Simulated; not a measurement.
# Sr on Be(0001): change of the work function, part 2 of 5

Wanted: Δφ(θ) for Sr/Be(0001), starting from the bridge site.

Plane-wave DFT, PBE, built-in PAW (the session's first sound run).

So far, work function, upper face (eV): step 2 (the clean slab) 5.30.

## Step 3: Adsorbate added, k-mesh 5×5×1, coverage 0.111 ML

System of this step: Sr/Be(0001). The cell holds 37 atoms: 36 Be and 1 Sr. Its edges and angles: a = 6.870 Å, b = 6.870 Å, c = 26.261 Å, α = 90.0°, β = 90.0°, γ = 60.0°. Vacuum lies along c.

The clean slab as it ended is repeated in the plane and the adsorbate is set on one face; the cell's size fixes the coverage, and the k-mesh shrinks with it to keep the sampling density about even. Adsorbate and upper layers relax, since the dipole depends on the height.

Contents of input.yaml:

```yaml
crystal:
  lattice:
    - [6.8700000001, 0.0, 0.0]
    - [3.435, 5.949594524, 0.0]
    - [0.0, 0.0, 26.2614377783]
  atoms:
    - { symbol: Be, position: [0.2222222222, 0.2222222222, 0.3427078165] }
    - { symbol: Be, position: [0.0, 0.0, 0.4110290949] }
    - { symbol: Be, position: [0.2222222222, 0.2222222222, 0.4795851498] }
    - { symbol: Be, position: [0.0, 0.0, 0.549420982] }
    - { symbol: Be, position: [0.2222222222, 0.5555555556, 0.3427078165] }
    - { symbol: Be, position: [0.0, 0.3333333333, 0.4110290949] }
    - { symbol: Be, position: [0.2222222222, 0.5555555556, 0.4795851498] }
    - { symbol: Be, position: [0.0, 0.3333333333, 0.549420982] }
    - { symbol: Be, position: [0.2222222222, 0.8888888889, 0.3427078165] }
    - { symbol: Be, position: [0.0, 0.6666666667, 0.4110290949] }
    - { symbol: Be, position: [0.2222222222, 0.8888888889, 0.4795851498] }
    - { symbol: Be, position: [0.0, 0.6666666667, 0.549420982] }
    - { symbol: Be, position: [0.5555555556, 0.2222222222, 0.3427078165] }
    - { symbol: Be, position: [0.3333333333, 0.0, 0.4110290949] }
    - { symbol: Be, position: [0.5555555556, 0.2222222222, 0.4795851498] }
    - { symbol: Be, position: [0.3333333333, 0.0, 0.549420982] }
    - { symbol: Be, position: [0.5555555556, 0.5555555556, 0.3427078165] }
    - { symbol: Be, position: [0.3333333333, 0.3333333333, 0.4110290949] }
    - { symbol: Be, position: [0.5555555556, 0.5555555556, 0.4795851498] }
    - { symbol: Be, position: [0.3333333333, 0.3333333333, 0.549420982] }
    - { symbol: Be, position: [0.5555555556, 0.8888888889, 0.3427078165] }
    - { symbol: Be, position: [0.3333333333, 0.6666666667, 0.4110290949] }
    - { symbol: Be, position: [0.5555555556, 0.8888888889, 0.4795851498] }
    - { symbol: Be, position: [0.3333333333, 0.6666666667, 0.549420982] }
    - { symbol: Be, position: [0.8888888889, 0.2222222222, 0.3427078165] }
    - { symbol: Be, position: [0.6666666667, 0.0, 0.4110290949] }
    - { symbol: Be, position: [0.8888888889, 0.2222222222, 0.4795851498] }
    - { symbol: Be, position: [0.6666666667, 0.0, 0.549420982] }
    - { symbol: Be, position: [0.8888888889, 0.5555555556, 0.3427078165] }
    - { symbol: Be, position: [0.6666666667, 0.3333333333, 0.4110290949] }
    - { symbol: Be, position: [0.8888888889, 0.5555555556, 0.4795851498] }
    - { symbol: Be, position: [0.6666666667, 0.3333333333, 0.549420982] }
    - { symbol: Be, position: [0.8888888889, 0.8888888889, 0.3427078165] }
    - { symbol: Be, position: [0.6666666667, 0.6666666667, 0.4110290949] }
    - { symbol: Be, position: [0.8888888889, 0.8888888889, 0.4795851498] }
    - { symbol: Be, position: [0.6666666667, 0.6666666667, 0.549420982] }
    - { symbol: Sr, position: [0.1666666667, 0.0, 0.6572921835] }
kpoints:
  mp_grid: { grid: [5, 5, 1] }
hamiltonian:
  xc: pbe
scf:
  occupations: { method: fermi_dirac, width: 0.1 }
  convergence: { dr2_threshold: 1.0e-08 }
efield:
  axis: 3
  dipole_correction: true
  ramp_position: 0.97
  ramp_width: 0.06
relax:
  f_tol: 0.02
  max_steps: 60
  constraints:
    - { sites: [0, 1, 4, 5, 8, 9, 12, 13, 16, 17, 20, 21, 24, 25, 28, 29, 32, 33] }
output:
  bader: true
  write_potential: true
  write_density: true
  volumetric_format: npy
```

Launch:

```console
> dft run input.yaml --threads 4 --pin off --max-ram 6144MiB --backend cpu --events-out ev --progress --plain --runs-dir out
```

Numbers of over 12 decimals in the logs are rounded to 6 here.

The log of the run:

```text
[...]
Crystal: 37 atoms, lattice volume = 1073.403 Å³
Basis set: ecut = 420 eV, 21051 PW (Γ), exchange–correlation on 96×96×360 points (8 copies of the dense FFT grid, shifted against one another)
Bands: 78, of which v1, the nominal top of the filled ones, is band 41 counted from 1 (40 counted from 0)
Symmetry: 2 space group operations
[...]
k-points: 9 of 25 (time reversal used)
[...]
SCF iter   1: F=—  HF=-6876.781800 eV  |F-HF|=—  |Δ(HF+E_count)|=         —  Δρ=7.51e-3  dr2=3.82e1  ethr=1.77e-3  p=1.193 e·Å  D=2.01e-1 V/Å  ΔV_dip=-5.28 eV  dr2_dipole=2.52e1  V_vac-E_F(+/−)=0.39/5.67 eV  ⟨swp⟩=14.1  Hψ=6538  notcnv=0  defer=84
[...]
SCF iter  12: F=-6875.305302 eV  HF=-6875.305302 eV  |F-HF|=4.36e-9  |Δ(HF+E_count)|=   3.07e-8  Δρ=4.30e-7  dr2=9.28e-9  ethr=1.22e-11  p=0.630 e·Å  D=1.06e-1 V/Å  ΔV_dip=-2.79 eV  dr2_dipole=5.38e-10  V_vac-E_F(+/−)=2.54/5.33 eV  ⟨swp⟩=10.0  Hψ=4942  notcnv=0
SCF 1 converged in 12 iterations: F = -6875.305302 eV  dr2 = 9.28e-9
[...]
relax step   1: F+E_penalty+E_count = -6875.30530174 eV  Δ(F+E_penalty+E_count) = +0.000e0 eV  max|allowed force component| = 1.160e0 eV/Å  Δτ_max = 0.0000 Å  (12 SCF iters, accepted)
[...]
SCF iter   1: F=—  HF=-6875.533946 eV  |F-HF|=—  |Δ(HF+E_count)|=         —  Δρ=1.65e-3  dr2=1.49e-1  ethr=3.92e-4  p=0.630 e·Å  D=1.06e-1 V/Å  ΔV_dip=-2.79 eV  dr2_dipole=4.47e-2  V_vac-E_F(+/−)=2.53/5.32 eV  ⟨swp⟩=1.9  Hψ=3294  notcnv=0  defer=147
[...]
eigensolver tolerance schedule: the retry pair's looser diagonalisation over-reported the residual by 1.15 of it (diagonalisation noise at 0.20 of the residual, at the tolerance the schedule requests for it); recorded, not acted on — ethr = c·dr2/N_el stays at c = 1.0e-1
[...]
SCF iter   2: F=—  HF=-6875.515616 eV  |F-HF|=—  |Δ(HF+E_count)|=   1.83e-2  Δρ=7.32e-4  dr2=3.49e-2  ethr=1.82e-4  p=0.667 e·Å  D=1.12e-1 V/Å  ΔV_dip=-2.95 eV  dr2_dipole=1.24e-2  V_vac-E_F(+/−)=2.37/5.32 eV  ⟨swp⟩=2.6  Hψ=1094  notcnv=0  defer=147
[...]
SCF iter   9: F=-6875.513418 eV  HF=-6875.513418 eV  |F-HF|=6.17e-9  |Δ(HF+E_count)|=   3.11e-8  Δρ=3.52e-7  dr2=7.98e-9  ethr=1.22e-11  p=0.676 e·Å  D=1.14e-1 V/Å  ΔV_dip=-2.99 eV  dr2_dipole=2.43e-10  V_vac-E_F(+/−)=2.33/5.33 eV  ⟨swp⟩=12.0  Hψ=4625  notcnv=0
SCF 2 converged in 9 iterations: F = -6875.513418 eV  dr2 = 7.98e-9
relax step   2: F+E_penalty+E_count = -6875.51341761 eV  Δ(F+E_penalty+E_count) = -2.081e-1 eV  max|allowed force component| = 6.803e-1 eV/Å  Δτ_max = 0.1981 Å  (9 SCF iters, accepted)
SCF iter   1: F=—  HF=-6875.655199 eV  |F-HF|=—  |Δ(HF+E_count)|=         —  Δρ=1.89e-3  dr2=2.62e-1  ethr=2.39e-3  p=0.676 e·Å  D=1.14e-1 V/Å  ΔV_dip=-2.99 eV  dr2_dipole=9.57e-2  V_vac-E_F(+/−)=2.32/5.32 eV  ⟨swp⟩=6.8  Hψ=2937  notcnv=0  defer=123
[...]
SCF iter  11: F=-6875.633538 eV  HF=-6875.633538 eV  |F-HF|=1.25e-9  |Δ(HF+E_count)|=   7.86e-9  Δρ=1.25e-7  dr2=4.64e-10  ethr=1.22e-11  p=0.735 e·Å  D=1.24e-1 V/Å  ΔV_dip=-3.25 eV  dr2_dipole=4.62e-13  V_vac-E_F(+/−)=2.07/5.32 eV  ⟨swp⟩=10.9  Hψ=4136  notcnv=0
SCF 3 converged in 11 iterations: F = -6875.633538 eV  dr2 = 4.64e-10
relax step   3: F+E_penalty+E_count = -6875.63353809 eV  Δ(F+E_penalty+E_count) = -1.201e-1 eV  max|allowed force component| = 1.093e-1 eV/Å  Δτ_max = 0.1977 Å  (11 SCF iters, accepted)
[... from here on, the SCF cycles and remarks between the steps are left out ...]
relax step   4: F+E_penalty+E_count = -6875.64588171 eV  Δ(F+E_penalty+E_count) = -1.234e-2 eV  max|allowed force component| = 5.272e-2 eV/Å  Δτ_max = 0.0767 Å  (9 SCF iters, accepted)
relax step   5: F+E_penalty+E_count = -6875.64776086 eV  Δ(F+E_penalty+E_count) = -1.879e-3 eV  max|allowed force component| = 9.613e-3 eV/Å  Δτ_max = 0.1176 Å  (10 SCF iters, accepted)
relax step   6: F+E_penalty+E_count = -6875.64860373 eV  Δ(F+E_penalty+E_count) = -8.429e-4 eV  max|allowed force component| = 4.247e-2 eV/Å  Δτ_max = 0.1413 Å  (10 SCF iters, accepted)
relax step   7: F+E_penalty+E_count = -6875.64917163 eV  Δ(F+E_penalty+E_count) = -5.679e-4 eV  max|allowed force component| = 3.025e-2 eV/Å  Δτ_max = 0.1002 Å  (9 SCF iters, accepted)
relax step   8: F+E_penalty+E_count = -6875.64956694 eV  Δ(F+E_penalty+E_count) = -3.953e-4 eV  max|allowed force component| = 1.255e-2 eV/Å  Δτ_max = 0.1051 Å  (9 SCF iters, accepted)
relax step   9: F+E_penalty+E_count = -6875.64886100 eV  Δ(F+E_penalty+E_count) = +7.059e-4 eV  max|allowed force component| = 9.038e-2 eV/Å  Δτ_max = 0.0788 Å  (9 SCF iters, rejected (line search))
relax step  10: F+E_penalty+E_count = -6875.64963664 eV  Δ(F+E_penalty+E_count) = -6.970e-5 eV  max|allowed force component| = 5.017e-3 eV/Å  Δτ_max = 0.0382 Å  (9 SCF iters, accepted)
SCF iter   1: F=—  HF=-6875.649097 eV  |F-HF|=—  |Δ(HF+E_count)|=         —  Δρ=3.29e-4  dr2=1.30e-3  ethr=3.90e-5  p=0.753 e·Å  D=1.27e-1 V/Å  ΔV_dip=-3.33 eV  dr2_dipole=8.91e-5  V_vac-E_F(+/−)=1.99/5.32 eV  ⟨swp⟩=5.4  Hψ=2137  notcnv=0  defer=158
[...]
SCF iter   8: F=-6875.649661 eV  HF=-6875.649661 eV  |F-HF|=1.55e-9  |Δ(HF+E_count)|=   3.78e-8  Δρ=4.75e-7  dr2=7.77e-9  ethr=1.22e-11  p=0.754 e·Å  D=1.27e-1 V/Å  ΔV_dip=-3.34 eV  dr2_dipole=2.65e-10  V_vac-E_F(+/−)=1.99/5.32 eV  ⟨swp⟩=12.3  Hψ=4653  notcnv=0
SCF 11 converged in 8 iterations: F = -6875.649661 eV  dr2 = 7.77e-9
relax step  11: F+E_penalty+E_count = -6875.64966059 eV  Δ(F+E_penalty+E_count) = -2.395e-5 eV  max|allowed force component| = 4.363e-3 eV/Å  Δτ_max = 0.0445 Å  (8 SCF iters, accepted)
NSCF: frozen V_eff on 9 k-points
[...]
SCF converged after 8 iterations
Free energy (F): -6875.649661 eV
[...]
Internal energy: -6875.320850 eV  (E = F + TS)
E sigma→0 (E₀):  -6875.485255 eV
Entropy (-TS):   -0.328811 eV (-8.887 meV/atom)
Fermi energy:    -0.179568 eV
Dipole field:    D = 0.127039 V/Å  (p = 0.753596 e·Å, saw-weighted, corrected)
Work function:   Φ+ = 1.9885 eV   Φ− = 5.3248 eV
[...]
--- Forces (eV/Å), atoms counted from 1 ---
  atom   1  Be    -0.00138120    -0.00047938    -0.12219025
  atom   2  Be    -0.00040385     0.00170840     0.02633208
  atom   3  Be    -0.00005980    -0.00023735    -0.00038183
  atom   4  Be     0.00110694     0.00204520     0.00209397
  atom   5  Be     0.01668719    -0.01118242    -0.10409401
  atom   6  Be    -0.00000000     0.00198662     0.03116192
  atom   7  Be     0.00026942    -0.00009717    -0.00126755
  atom   8  Be     0.00000000    -0.00079695    -0.00275680
  atom   9  Be    -0.00000000     0.00279153    -0.11959032
  atom  10  Be     0.02759996    -0.02041093     0.17206822
  atom  11  Be    -0.00000000     0.00059255     0.00016272
  atom  12  Be     0.00038588    -0.00058434    -0.00030249
  atom  13  Be    -0.00000000     0.02031191    -0.10185911
  atom  14  Be     0.00040385     0.00170840     0.02633208
  atom  15  Be    -0.00000000     0.00001173     0.00020848
  atom  16  Be    -0.00110694     0.00204520     0.00209397
  atom  17  Be    -0.01668719    -0.01118242    -0.10409401
  atom  18  Be     0.04021357     0.02255143     0.15298677
  atom  19  Be    -0.00026942    -0.00009717    -0.00126755
  atom  20  Be     0.00025836     0.00055461    -0.00169251
  atom  21  Be     0.02360266    -0.01315708    -0.12381483
  atom  22  Be     0.00000000    -0.04682945     0.14447027
  atom  23  Be    -0.00005096     0.00019866    -0.00020737
  atom  24  Be     0.00000000    -0.00220049    -0.00239265
  atom  25  Be     0.00138120    -0.00047938    -0.12219025
  atom  26  Be    -0.00000000     0.03719728     0.16600723
  atom  27  Be     0.00005980    -0.00023735    -0.00038183
  atom  28  Be     0.00000000    -0.00088759    -0.00009363
  atom  29  Be    -0.00000000     0.02648922    -0.11851826
  atom  30  Be    -0.04021357     0.02255143     0.15298677
  atom  31  Be     0.00000000    -0.00021118    -0.00020695
  atom  32  Be    -0.00025836     0.00055461    -0.00169251
  atom  33  Be    -0.02360266    -0.01315708    -0.12381483
  atom  34  Be    -0.02759996    -0.02041093     0.17206822
  atom  35  Be     0.00005096     0.00019866    -0.00020737
  atom  36  Be    -0.00038588    -0.00058434    -0.00030249
  atom  37  Sr     0.00000000    -0.00028720     0.00436262
  max |Σ_I F_I| component: 1.59e-5 eV/Å
--- Band table (eV; the first three rows and the last of 9) ---
  k-point 0: bands = [... 37 lower, -0.5097, -0.5018, -0.2185, 0.2672, 0.2973, 0.4415, 0.4459, 0.6140, ... 33 higher]
  k-point 1: bands = [... 37 lower, -0.3793, -0.3765, -0.1756, -0.1666, -0.1174, 0.0675, 0.6768, 0.7459, ... 33 higher]
  k-point 2: bands = [... 37 lower, -1.0309, -0.3821, -0.3795, -0.2955, -0.2936, 0.2673, 0.4270, 0.4981, ... 33 higher]
  k-point 8: bands = [... 37 lower, -1.3745, -1.3212, -0.6069, -0.5330, 0.0919, 0.1897, 0.5080, 1.0679, ... 33 higher]
--- Relaxed structure (11 steps of the walk, 10 accepted, 0 SCFs on fresh bases) ---
  F+E_penalty+E_count = -6875.64966059 eV   max|allowed force component| = 4.363e-3 eV/Å
  atoms:
    - { symbol: Be, position: [0.222222, 0.222222, 0.342708] }
    - { symbol: Be, position: [1.666666729552216e-11, 0.0, 0.411029] }
    - { symbol: Be, position: [0.222962, 0.223416, 0.478474] }
    - { symbol: Be, position: [-0.00216932, -0.0019423, 0.544738] }
    - { symbol: Be, position: [0.222222, 0.5555555556, 0.342708] }
    - { symbol: Be, position: [1.666666804567285e-11, 0.333333, 0.411029] }
    - { symbol: Be, position: [0.221591, 0.555908, 0.480497] }
    - { symbol: Be, position: [-0.00176042, 0.336854, 0.545305] }
    - { symbol: Be, position: [0.222222, 0.888889, 0.342708] }
    - { symbol: Be, position: [-3.33333360913457e-11, 0.666667, 0.411029] }
    - { symbol: Be, position: [0.223240, 0.886854, 0.478399] }
    - { symbol: Be, position: [-0.000541321, 0.667183, 0.550784] }
    - { symbol: Be, position: [0.555556, 0.222222, 0.342708] }
    - { symbol: Be, position: [0.333333, 0, 0.411029] }
    - { symbol: Be, position: [0.555902, 0.221529, 0.480511] }
    - { symbol: Be, position: [0.337445, -0.0019423, 0.544738] }
    - { symbol: Be, position: [0.555556, 0.555556, 0.342708] }
    - { symbol: Be, position: [0.333333, 0.333333, 0.411029] }
    - { symbol: Be, position: [0.555834, 0.555908, 0.480497] }
    - { symbol: Be, position: [0.331936, 0.331909, 0.550599] }
    - { symbol: Be, position: [0.555556, 0.888889, 0.342708] }
    - { symbol: Be, position: [0.333333, 0.666667, 0.411029] }
    - { symbol: Be, position: [0.557770, 0.887803, 0.478996] }
    - { symbol: Be, position: [0.331892, 0.669549, 0.550469] }
    - { symbol: Be, position: [0.888889, 0.222222, 0.342708] }
    - { symbol: Be, position: [0.666667, 0.0, 0.411029] }
    - { symbol: Be, position: [0.886955, 0.223416, 0.478474] }
    - { symbol: Be, position: [0.666970, -0.000607054, 0.550736] }
    - { symbol: Be, position: [0.888889, 0.555556, 0.342708] }
    - { symbol: Be, position: [0.666667, 0.333333, 0.411029] }
    - { symbol: Be, position: [0.887975, 0.557383, 0.479153] }
    - { symbol: Be, position: [0.669488, 0.331909, 0.550599] }
    - { symbol: Be, position: [0.888889, 0.888889, 0.342708] }
    - { symbol: Be, position: [0.666667, 0.666667, 0.411029] }
    - { symbol: Be, position: [0.887761, 0.887803, 0.478996] }
    - { symbol: Be, position: [0.666692, 0.667183, 0.550784] }
    - { symbol: Sr, position: [0.116599, 0.100136, 0.639647] }
--- Bader charges: 37 sites ---
  site symbol  charge [e]  shift [e] shared [e]
     0     Be     -0.0109     0.0000    -0.0308
     1     Be      0.6949     0.0000     0.0349
     2     Be      0.0004     0.0004    -0.1802
     3     Be     -0.3024     0.0000    -0.3024
     4     Be      0.1061     0.0000     0.0908
     5     Be      0.6837     0.0000     0.0410
     6     Be      0.6699     0.0000     0.6176
     7     Be     -0.2433     0.0002    -0.2433
     8     Be     -0.0219     0.0000    -0.0417
     9     Be      0.5345     0.0000     0.1128
    10     Be     -0.0087     0.0004    -0.1909
    11     Be      0.0897     0.0002     0.0897
    12     Be      0.1108     0.0000     0.0954
    13     Be      0.6957     0.0000     0.0315
    14     Be      0.6795     0.0000     0.6275
    15     Be     -0.3025     0.0000    -0.3025
    16     Be      0.1061     0.0000     0.0909
    17     Be      0.3488     0.0004     0.0636
    18     Be      0.6699     0.0000     0.6176
    19     Be      0.1670     0.0002     0.1670
    20     Be      0.0833     0.0000     0.0624
    21     Be      0.3482     0.0004     0.0544
    22     Be     -1.1607     0.0004    -1.2958
    23     Be      0.1483     0.0001     0.1483
    24     Be     -0.0077     0.0000    -0.0277
    25     Be      0.5411     0.0000     0.1146
    26     Be      0.0003     0.0004    -0.1805
    27     Be      0.1049     0.0002     0.1049
    28     Be      0.0984     0.0000     0.0772
    29     Be      0.3488     0.0004     0.0635
    30     Be     -0.6871     0.0004    -0.8185
    31     Be      0.1670     0.0002     0.1670
    32     Be      0.0834     0.0000     0.0624
    33     Be      0.5349     0.0000     0.1129
    34     Be     -1.0947     0.0004    -1.2294
    35     Be      0.0897     0.0002     0.0897
    36     Sr      1.1063     0.0000     1.1063
  maxima off the nuclei: 9, with 5.3717 electrons
  on the straight line to a nucleus their density falls by 2.3e-4 to 2.2e-3 of itself; PAW files or a low cutoff
  can make one that falls by little (a run on other files and one at a higher cutoff tell): if they did, read the shared
  charge, to which what the maxima have on the atom's side is counted
  estimated error of the sums over rays = 8.2e-4 e
```

It took 10 min on 4 threads of Arm Neoverse V1, shared host; peak memory 2 GiB; 41 min of CPU time.

Relaxation path:

```
step  energy less that of the first step (eV)  largest force component (eV/Å)
   1                                   0.0000                          1.1600
   2                                  -0.2081                          0.6803
   3                                  -0.3282                          0.1093
   4                                  -0.3406                          0.0527
   5                                  -0.3425                          0.0096
   6                                  -0.3433                          0.0425
   7                                  -0.3439                          0.0302
   8                                  -0.3443                          0.0125
   9                                  -0.3436                          0.0904
  10                                  -0.3443                          0.0050
  11                                  -0.3444                          0.0044
```

Relaxation step 9 was tried and not accepted.

The run keeps the 2 symmetry operations that it works with, so distortions that break them were not tested.

The atoms that moved most (Å):

```
atom      dx      dy      dz  length
Sr37   0.000   0.596  -0.463   0.755
 Be4  -0.022  -0.012  -0.123   0.125
Be16   0.022  -0.012  -0.123   0.125
 Be8   0.000   0.021  -0.108   0.110
Be36   0.002   0.003   0.036   0.036
Be12  -0.002   0.003   0.036   0.036
Be32   0.014  -0.008   0.031   0.035
Be20  -0.014  -0.008   0.031   0.035
```

The relaxed structure:

```xyz
37
Lattice="6.8700 0.0000 0.0000 3.4350 5.9496 0.0000 0.0000 0.0000 26.2614" Properties=species:S:1:pos:R:3
Be    2.2900    1.3221    9.0000
Be    0.0000    0.0000   10.7942
Be    2.2992    1.3292   12.5654
Be   -0.0216   -0.0116   14.3056
Be    3.4350    3.3053    9.0000
Be    1.1450    1.9832   10.7942
Be    3.4319    3.3074   12.6185
Be    1.1450    2.0041   14.3205
Be    4.5800    5.2885    9.0000
Be    2.2900    3.9664   10.7942
Be    4.5800    5.2764   12.5634
Be    2.2881    3.9695   14.4644
Be    4.5800    1.3221    9.0000
Be    2.2900    0.0000   10.7942
Be    4.5800    1.3180   12.6189
Be    2.3116   -0.0116   14.3056
Be    5.7250    3.3053    9.0000
Be    3.4350    1.9832   10.7942
Be    5.7281    3.3074   12.6185
Be    3.4205    1.9747   14.4595
Be    6.8700    5.2885    9.0000
Be    4.5800    3.9664   10.7942
Be    6.8815    5.2821   12.5791
Be    4.5800    3.9835   14.4561
Be    6.8700    1.3221    9.0000
Be    4.5800    0.0000   10.7942
Be    6.8608    1.3292   12.5654
Be    4.5800   -0.0036   14.4631
Be    8.0150    3.3053    9.0000
Be    5.7250    1.9832   10.7942
Be    8.0150    3.3162   12.5832
Be    5.7395    1.9747   14.4595
Be    9.1600    5.2885    9.0000
Be    6.8700    3.9664   10.7942
Be    9.1485    5.2821   12.5791
Be    6.8719    3.9695   14.4644
Sr    1.1450    0.5958   16.7981
```

Numbers from this step:

```yaml
energy_at_zero_smearing: -6875.4853 eV
work_function_upper_face: 1.989 eV
work_function_lower_face: 5.325 eV
dipole_along_the_normal: 0.7536 e·Å
step_between_the_vacuum_levels: -3.336 eV
```

(Part 2 of 5 ends here.)

[Logs are printed without paths, hosts, clocks, repeated set-up lines and the standing remarks that a program may print on its own settings, such as how far it seeks lower states.]

[Hosts, paths, dates, database ids (printed as entryN), source tags and the programs' standing remarks are cut or masked in the printed files.]

[Maps of the electrostatic potential energy from the program leave out the sawtooth potential of an applied field or a dipole correction, so their vacuum need not be flat; planar profiles and work functions include it.]
